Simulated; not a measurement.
## Ti2COS MXene bilayer, AA: dipole of the cell against applied field, fitted and tested on a withheld row

System: Ti2COS MXene bilayer, AA, 2 S, 4 Ti, 2 C and 2 O in the cell. Cell as run: a = 3.046, b = 3.046, c = 30.566 Å, angles 90.0, 90.0, 120.0°, 10 atoms. From the study “Ti2COS MXene bilayer (AA) in a perpendicular field”.

Method: plane-wave DFT, LDA, built-in PAW; response to a field along the normal, atoms held. The program's warnings: xc potential rough in thin density. There is no gap over 0.03 eV, with or without the field. The first relaxation ran with spin and lost its moment, and the later runs have none; other magnetic states were not tried.

The table, with one value held back:

```
applied field (V/Å)  dipole of the cell (e·Å)
               -0.3                   -0.1718
               -0.1                   -0.0466
                  0                    0.0160
                0.1                         ?
                0.5                    0.3292
```

**Question.** What dipole of the cell should the row at applied field = 0.1 V/Å hold? Fit a suitable law to the other rows.

**Law.** In a weak field the induced dipole is proportional to the field, so the points should lie on a straight line whose intercept is the permanent dipole. In symbols, p = c0 + c1 F, with dipole of the cell in e·Å.

**Fit.** Least squares on 4 rows: the means are 0.025 for F and 0.0317 for the value; the sums about the means are Sxx = 0.3475 and Sxy = 0.21763. So c1 = Sxy/Sxx = 0.626273 and c0 = 0.0317 − c1 × 0.025 = 0.016043.

```
applied field (V/Å)  computed       fit  computed − fit
               -0.3   -0.1718  -0.17184         0.00004
               -0.1   -0.0466  -0.04658        -0.00002
                  0    0.0160   0.01604        -0.00004
                0.5    0.3292   0.32918         0.00002
```

The slope, 0.626 e Å²/V, is the response of the cell; times 14.40 eV Å it is a polarisability volume α of 9.02 Å³. Over the cell's area of 8.035 Å², 4πα/A = 14.1 Å, which in a slab model is d (1 − 1/ε).

**Prediction.** At applied field = 0.1 V/Å the law predicts 0.07867 e·Å. The computed value is 0.0786 e·Å, within one unit of its last digit of the prediction. The row lies between fitted rows, so this is an interpolation. The miss is of the size of the rounding of the printed values.

Wall times in the study that this comes from, which may hold more runs than are used here (LDA, Ti2CSO, 10 atoms, k-mesh 18×18×1, cutoff 420 eV), all on 4 threads of Intel Xeon Platinum 8488C (Sapphire Rapids), shared host:

| run | runs | wall time |
| --- | --- | --- |
| SCF, bands and DOS | 2 | 35 to 38 s each |
| SCF and bands | 3 | 18 to 19 s each |

[Logs are printed without paths, hosts, clocks, repeated set-up lines and the standing remarks that a program may print on its own settings, such as how far it seeks lower states.]

[Hosts, paths, dates, database ids (printed as entryN), source tags and the programs' standing remarks are cut or masked in the printed files.]

[Maps of the electrostatic potential energy from the program leave out the sawtooth potential of an applied field or a dipole correction, so their vacuum need not be flat; planar profiles and work functions include it.]
